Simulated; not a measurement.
# Quasiparticle gap of MgI2/MgI2 (1T bilayer), part 2 of 2

How far does one-shot GW move the PBE gap of MgI2/MgI2 (1T bilayer)?

PBE, then G0W0 on it, plane waves, PAW. Known limits of the many-body steps: finite bands, screening cutoff and k mesh; no spin-orbit coupling in G0W0.

So far. Step 3 (The PBE band structure): Over mesh and path the gap is 3.545 eV, from k = Γ to k = (0.500, 0.000, 0.000). The least direct gap found is 3.956 eV, at k = Γ. The program's warnings for this run: xc potential rough in thin density.

### 4. G0W0 on the 3×3×1 mesh

G0W0 replaces the xc potential by a self-energy built once from the orbitals of the start. Levels are corrected in the window of bands that the input names, at points of the mesh.

This step: G0W0 on PBE, plane waves, PAW.

Contents of input.yaml:

```yaml
crystal:
  lattice:
    - [4.1287607801, 0.0, 0.0]
    - [-2.06438039, 3.5756117217, 0.0]
    - [0.0, 0.0, 43.6]
  atoms:
    - { symbol: Mg, position: [0.0, 0.0, 0.4215036239] }
    - { symbol: I, position: [0.3333333333, 0.6666666667, 0.4599560001] }
    - { symbol: I, position: [0.6666666667, 0.3333333333, 0.3829690009] }
    - { symbol: Mg, position: [0.3333333333, 0.6666666667, 0.5785012685] }
    - { symbol: I, position: [0.0, 0.0, 0.6170309991] }
    - { symbol: I, position: [0.6666666667, 0.3333333333, 0.540040629] }
  periodic: [true, true, false]
kpoints:
  mp_grid: { grid: [3, 3, 1] }
hamiltonian:
  xc: pbe
scf:
  occupations: { method: fixed }
  convergence: { dr2_threshold: 1.0e-10 }
gw:
  n_empty_bands: 949
  ecut_chi: 75.0
  qp_bands: [v2, c2]
  qp_kpoints: band_edges
  screening: { model: contour_deformation }
```

Started as:

```console
dft run input.yaml --threads 4 --pin off --max-ram 17510MiB --backend cpu --events-out ev --progress --plain --runs-dir out
```

Numbers of over 12 decimals in the logs are rounded to 6 here.

The log of the run:

```text
[...]
Crystal: 6 atoms, lattice volume = 643.660 Å³
Basis set: ecut = 420 eV, 12409 PW (Γ)
Bands: 53, of which v1, the nominal top of the filled ones, is band 44 counted from 1 (43 counted from 0)
Symmetry: 6 space group operations
[...]
k-points: 3 of 9 (time reversal used)
[...]
SCF iter   1: F=—  HF=-33905.285183 eV  |F-HF|=—  |Δ(HF+E_count)|=         —  Δρ=5.55e-4  dr2=5.10e-3  ethr=1.77e-3  ⟨swp⟩=8.3  Hψ=690  notcnv=0  defer=20
[...]
SCF iter  11: F=-33905.282278 eV  HF=-33905.282278 eV  |F-HF|=1.31e-10  |Δ(HF+E_count)|=  4.80e-10  Δρ=2.43e-8  dr2=5.26e-12  ethr=1.00e-12  ⟨swp⟩=38.0  Hψ=1181  notcnv=0
the search or the solves at the SCF's close seem to have found levels that the self-consistency loop had missed (the run counts 1). By its estimate they hold under 1e-12 electrons; where the run keeps them, the occupations were computed again with them
SCF 1 converged in 11 iterations: F = -33905.282278 eV  dr2 = 5.26e-12
[...]
G₀W₀ screening: q 1/3
[... further progress lines ...]
[...]
SCF converged after 11 iterations
Free energy (F): -33905.282278 eV
[...]
Internal energy: -33905.282278 eV  (E = F + TS)
E sigma→0 (E₀):  -33905.282278 eV
Fermi energy:    -6.294252 eV
[...]
--- Band table (eV) ---
  k-point 0: bands = [... 40 lower, -6.3486, -6.3486, -6.2943, -6.2943, -2.3511, -1.8631 (-1.8631°), -1.4074 (-1.4074°), -1.3439 (-1.3439°), ... 5 higher]
  k-point 1: bands = [... 40 lower, -7.0504, -6.7688, -6.7286, -6.6126, -2.3106, -2.1901, -0.9642, -0.7440, ... 5 higher]
  k-point 2: bands = [... 40 lower, -7.3210, -7.1424, -7.1329, -6.9626, -1.9587, -1.9035, -0.2476, 0.0283, ... 5 higher]
  ° read free of the cell's end (the report's vacuum.weakly_bound_levels)
--- G₀W₀: contour deformation, 6 samples at zero and on the imaginary axis and 1 off it, 9 q-points, 949 empty bands' worth ---
  eigenvalues of the whole cell's RPA ε∞ on this k-mesh (on a slab, of 1 + 4πα/V) = 1.2286, 2.3194, 2.3194; static W/v taken at q = 0 is 0.515973
  gw.qp_kpoints: band_edges: 3 of 3 stored k-points solved, in 1 pass; an edge of the gap read off the rows below is read off those points alone
    ik  band        ε_KS         Σx   Σc(E_QP)       V_xc       Z   E_QP_lin       E_QP  E_QP is
     0    43     -6.2943   -17.9449     1.7681   -15.0787  0.7866    -7.4111    -7.3923  root
     0    44     -6.2943   -17.9449     1.7681   -15.0787  0.7866    -7.4111    -7.3923  root
     0    45     -2.3511    -6.7902    -3.4087   -10.8558  0.8177    -1.6888    -1.6943  root
     0    46     -1.8631    -6.7380    -3.4530   -10.9549  0.8136    -1.0910    -1.0993  root
     1    43     -6.7286   -17.5249     1.8436   -14.5343  0.7828    -7.8978    -7.8755  root
     1    44     -6.6126   -17.6281     1.8106   -14.7039  0.7846    -7.7463    -7.7262  root
     1    45     -2.3106    -6.4259    -3.4771   -10.5927  0.8061    -1.6146    -1.6209  root
     1    46     -2.1901    -6.3068    -3.5081   -10.5162  0.8055    -1.4822    -1.4889  root
     2    43     -7.1329   -16.9568     1.8604   -13.9760  0.7822    -8.2743    -8.2532  root
     2    44     -6.9626   -17.1378     1.8057   -14.2231  0.7836    -8.0920    -8.0715  root
     2    45     -1.9587    -6.7923    -3.4126   -10.8967  0.8053    -1.2605    -1.2669  root
     2    46     -1.9035    -7.0071    -3.4365   -11.1626  0.8041    -1.1775    -1.1845  root
```

Elapsed: 11 min, on 4 threads of Arm Neoverse V1, shared host; peak memory 13 GiB; 42 min of CPU time.

This step gave:

| Property | Result |
| --- | --- |
| bands summed | 993 |
| plane waves in the screening matrix | 895 |
| q-points in the mesh | 9 |
| G0W0 gap over the corrected points | 5.698 eV |
| k of the valence top | 0, 0, 0 |
| k of the conduction bottom | 0, 0, 0 |
| starting gap on the mesh | 3.943 eV |
| Z at the valence top | 0.7866 |
| Z at the conduction bottom | 0.8177 |
| least direct G0W0 gap over the corrected points | 5.698 eV |

Over all 3 irreducible mesh points the G0W0 gap is 5.698 eV, direct, at k = Γ. The PBE gap of this run on the mesh is 3.943 eV. The two states that bound the G0W0 gap lie that far apart at the start, so the correction of the gap is 5.698 − 3.943 = +1.755 eV. The start of this run differs from the step before in mesh (6×6×1 and 3×3×1).

Labels follow the order of the start: v1 is the top filled band, c1 the lowest empty one; levels that stay degenerate share a row, the window can cut a multiplet, doubted levels are not marked in this list, bands outside the window were not corrected, and the list may be a part of the corrected levels. The levels before and after the correction (eV, zero at the valence-band top of each column):

```
           conduction bottom  valence top
Kohn-Sham               3.94         0.00
     G0W0               5.70         0.00
```

```
             level  occupation  energy (eV)
Kohn-Sham  Γ v2-v1           2        0.000
Kohn-Sham     Γ c1           0        3.943
Kohn-Sham     Γ c2           0        4.431
     G0W0  Γ v2-v1           2        0.000
     G0W0     Γ c1           0        5.698
     G0W0     Γ c2           0        6.293
```

The parts of the quasiparticle energy for the two states that bound the G0W0 gap, in eV on the run's own scale (QP = start + Σx + Σc − Vxc, with Σc at the quasiparticle energy):

```
             edge  k  band   start       Σx      Σc      Vxc      Z      QP
      valence top  Γ    43  −6.294  −17.945   1.768  −15.079  0.787  −7.392
conduction bottom  Γ    45  −2.351   −6.790  −3.409  −10.856  0.818  −1.694
```

### 5. Spin-orbit coupling in PBE

This run has two-component orbitals with spin-orbit coupling.

This step: DFT, PBE with spin-orbit coupling, plane waves, PAW.

input.yaml, the sections that differ from step 4:

```yaml
kpoints:
  mp_grid: { grid: [6, 6, 1] }
  band_path:
    path: [[0.0, 0.0, 0.0], [0.5, 0.0, 0.0], [0.3333333333, 0.3333333333, 0.0]]
    npoints: 1
scf:
  occupations: { method: fixed }
  n_extra_bands: 12
magnetization:
  noncollinear: true
  spin_orbit: true
output:
  eigenvalues: true
  forces: true
  stress: true
  write_density: true
  write_potential: true
  elf: true
  volumetric_format: npy
# crystal, hamiltonian: as in step 4
# gw: removed
```

The log of the run:

```text
[...]
non-collinear run that drives no moment, with spin-orbit: no starting moment large enough to seed its density (crystal.atoms[].spin), no starting occupations that ask for one, no magnetisation constraint and no magnetic field, so the semilocal B_xc is pinned to zero
Crystal: 6 atoms, lattice volume = 643.660 Å³
Basis set: ecut = 420 eV, 12409 PW (Γ), exchange–correlation on 60×60×600 points (8 copies of the dense FFT grid, shifted against one another)
Bands: 100, of which v1, the nominal top of the filled ones, is band 88 counted from 1 (87 counted from 0)
Symmetry: 6 space group operations + 6 with time reversal
[...]
k-points: 7 of 36 (time reversal used)
Projection manifold: j_resolved (fully-relativistic pseudo-atomic orbitals)
[...]
SCF iter   1: F=—  HF=-33918.050491 eV  |F-HF|=—  |Δ(HF+E_count)|=         —  Δρ=9.38e-3  dr2=1.06e0  dr2_m=0.00e0 (ungated)  ethr=1.23e-3  |M|=0.00e0 ∫|m|=0.00e0 μB  |m|>n=0.0e0 m-floor=0.0e0 τ_xc=0.0e0  β_m=0.30  ⟨swp⟩=2.0  Hψ=3910  notcnv=0  defer=56
[...]
spin=Noncollinear: Resta preconditioning applied to the charge; magnetization (m_x, m_y, m_z) channels mix plain (no charge-response kernel on spin).
SCF iter   2: F=—  HF=-33917.852706 eV  |F-HF|=—  |Δ(HF+E_count)|=   1.98e-1  Δρ=6.36e-3  dr2=4.04e-1  dr2_m=0.00e0 (ungated)  ethr=1.20e-3  |M|=0.00e0 ∫|m|=0.00e0 μB  |m|>n=0.0e0 m-floor=0.0e0 τ_xc=0.0e0  β_m=0.54  ⟨swp⟩=3.3  Hψ=773  notcnv=0  defer=56
[...]
site 1: m = (+0.0000, +0.0000, +0.0000) μB, |m| = 0.0000 μB  (R = 1.20 Å)
  site 2: m = (+0.0000, +0.0000, +0.0000) μB, |m| = 0.0000 μB  (R = 1.20 Å)
  site 3: m = (+0.0000, +0.0000, +0.0000) μB, |m| = 0.0000 μB  (R = 1.20 Å)
  site 4: m = (+0.0000, +0.0000, +0.0000) μB, |m| = 0.0000 μB  (R = 1.20 Å)
  site 5: m = (+0.0000, +0.0000, +0.0000) μB, |m| = 0.0000 μB  (R = 1.20 Å)
Free energy (F): -33917.787066 eV
[...]
Internal energy: -33917.787066 eV  (E = F + TS)
E sigma→0 (E₀):  -33917.787066 eV
Fermi energy:    -5.960499 eV
[...]
--- Forces (eV/Å), atoms counted from 1 ---
  atom   1  Mg     0.00000000     0.00000000    -0.02625132
  atom   2  I     -0.00000000     0.00000000     0.00491449
  atom   3  I      0.00000000    -0.00000000    -0.11419928
  atom   4  Mg     0.00000000    -0.00000000     0.02645436
  atom   5  I      0.00000000    -0.00000000     0.11402240
  atom   6  I     -0.00000000     0.00000000    -0.00494719
  max |Σ_I F_I| component: 6.53e-6 eV/Å
--- 2D stress c σ (N/m, compression-positive) ---
        2.039353      -0.000000       0.000000
       -0.000000       2.039353       0.000000
        0.000000       0.000000       0.000000
  P = ½ c Tr σ = 2.0394 N/m
--- Band table (eV; the first three rows and the last of 7) ---
  k-point 0: bands = [... 84 lower, -6.0173, -6.0173, -5.9605, -5.9605, -2.3583, -2.3583, -1.8694 (-1.8694°), -1.8694 (-1.8694°), ... 8 higher]
  k-point 1: bands = [... 84 lower, -6.3280, -6.3148, -6.1640, -6.1582, -1.6204 (-1.6204°), -1.6154 (-1.6154°), -1.4999 (-1.4999°), -1.4954 (-1.4954°), ... 8 higher]
  k-point 2: bands = [... 84 lower, -6.5728, -6.5603, -6.3959, -6.3911, -2.3193, -2.3079, -2.2006, -2.1878, ... 8 higher]
  k-point 6: bands = [... 84 lower, -7.0503, -7.0267, -6.9576, -6.9091, -1.9740, -1.9734, -1.9141, -1.9036, ... 8 higher]
  ° read free of the cell's end (the report's vacuum.weakly_bound_levels)
[key lines of the parts left out:]
SCF converged after 9 iterations
Magnetization: |M| = 0.0000 μB,  M = (+0.0000, +0.0000, +0.0000) μB
```

It took 85 s on 4 threads; peak memory 4.1 GiB.

This step gave:

| Property | Result |
| --- | --- |
| gap | 3.189 eV |
| valence top at | Γ |
| conduction bottom at | M |
| least direct gap | 3.602 eV |
| cell height | 43.60 Å |
| thickness between outer atoms | 10.21 Å |
| ionisation potential (top face) | 5.957 eV |
| electron affinity (top face) | 2.768 eV |

Over mesh and listed points the gap is 3.189 eV, from k = Γ to k = (0.500, 0.000, 0.000). The least direct gap found is 3.602 eV, at k = Γ. PBE+SOC against PBE: 3.189 − 3.545 = −0.356 eV, with the same mesh, set of files (read in its fully relativistic form for the spin-orbit run) and cutoff, and both edges at the same k points. The spin-orbit run sees mesh and listed points alone, so its gap is an upper bound: the coupling can move an edge off these points, the more so as this crystal has no centre of inversion, and the change over the zone, its sign included where it is small, is not known.

### 6. The runs together

Each gap is the least one over the points named; times are wall times on shared hosts, not benchmarks. A G0W0 time includes the run's own self-consistent start. Runs with listed points see these and the mesh alone, so an edge that moves elsewhere is missed. Rows marked * are further runs, not shown as steps, whose inputs differ from the G0W0 step on the same start in the columns given; solver thresholds can differ too.

```
    level   mesh       files, cutoff  bands summed, screening                         points  gap (eV)  valence top      conduction bottom  least direct gap (eV)     time
      PBE  6×6×1  soft_2 PAW, 420 eV                        -                  mesh and path     3.545            Γ  (0.500, 0.000, 0.000)                  3.956     21 s
  PBE+SOC  6×6×1  soft_2 PAW, 420 eV                        -         mesh and listed points     3.189            Γ  (0.500, 0.000, 0.000)                  3.602     85 s
G0W0@PBE*  3×3×1  soft_2 PAW, 420 eV               427, 41 eV  all 3 irreducible mesh points     5.506            Γ                      Γ                  5.506  1.8 min
 G0W0@PBE  3×3×1  soft_2 PAW, 420 eV               993, 75 eV  all 3 irreducible mesh points     5.698            Γ                      Γ                  5.698   11 min
```

### 7. Summary of results

```
PBE gap over mesh and path                      : 3.545 eV, from k = Γ to k = (0.500, 0.000, 0.000)
G0W0@PBE gap over all 3 irreducible mesh points : 5.698 eV, direct, at k = Γ
PBE+SOC gap over mesh and listed points         : 3.189 eV
GW settings                                     : 3×3×1 mesh, 949 empty bands, screening to 75 eV
known limits                                    : finite bands, screening cutoff and k mesh; no spin-orbit coupling in G0W0
```

What this shows: Over all 3 irreducible mesh points the G0W0 gap is 5.698 eV, direct, at k = Γ. The PBE gap of this run on the mesh is 3.943 eV. The two states that bound the G0W0 gap lie that far apart at the start, so the correction of the gap is 5.698 − 3.943 = +1.755 eV. The valence state moves by −7.392 − (−6.294) = −1.098 eV and the conduction state by −1.694 − (−2.351) = +0.657 eV, on the run's own scale; with 427 bands the edge states move by −0.756 and +0.807 eV, so the split between the edges depends on the bands and cutoff. Over mesh and path, PBE puts the conduction bottom at k = (0.500, 0.000, 0.000), where no G0W0 correction was computed. The G0W0 gap over the whole zone is therefore not known from this run; at its settings it can only be equal to or under the 5.698 eV found, and no correction is carried over from another point. For the start itself the gap is 3.545 eV over mesh and path and 3.943 eV on the mesh of the G0W0 run, in runs that differ in mesh (6×6×1 and 3×3×1). From 427 bands and 41 eV to 993 bands and 75 eV the gap moves by 5.698 − 5.506 = +0.192 eV; bands and screening cutoff rise together, so their parts are not told apart. Two runs can't test a law of convergence, so the limit is not known. PBE+SOC against PBE: 3.189 − 3.545 = −0.356 eV, with the same mesh, set of files (read in its fully relativistic form for the spin-orbit run) and cutoff, and both edges at the same k points. The spin-orbit run sees mesh and listed points alone, so its gap is an upper bound: the coupling can move an edge off these points, the more so as this crystal has no centre of inversion, and the change over the zone, its sign included where it is small, is not known. What spin-orbit coupling does to the G0W0 levels was not computed, so no sum with the G0W0 gap is formed. The G0W0 runs are scalar-relativistic. No pair of G0W0 runs that differ in the mesh alone is shown (3×3×1 is a supercell whose nearest images lie 12 Å apart), so the error from the mesh is not known here. G0W0 is shown with one set of atomic data (soft_2 PAW), so the error from the files is not known here.

[Paths, hosts, dates, memory and timing lines, banners, echoed tables and standing remarks are left out of the program output.]

[Logs are printed without paths, hosts, clocks, repeated set-up lines and the standing remarks that a program may print on its own settings, such as how far it seeks lower states.]

[Runs of the session that timed out or met a known fault of the program may be left out.]

[Cells called generated may have been cut or substituted from an entry of the Crystallography Open Database or the Materials Project.]

[Hosts, paths, dates, database ids (printed as entryN), source tags and the programs' standing remarks are cut or masked in the printed files.]
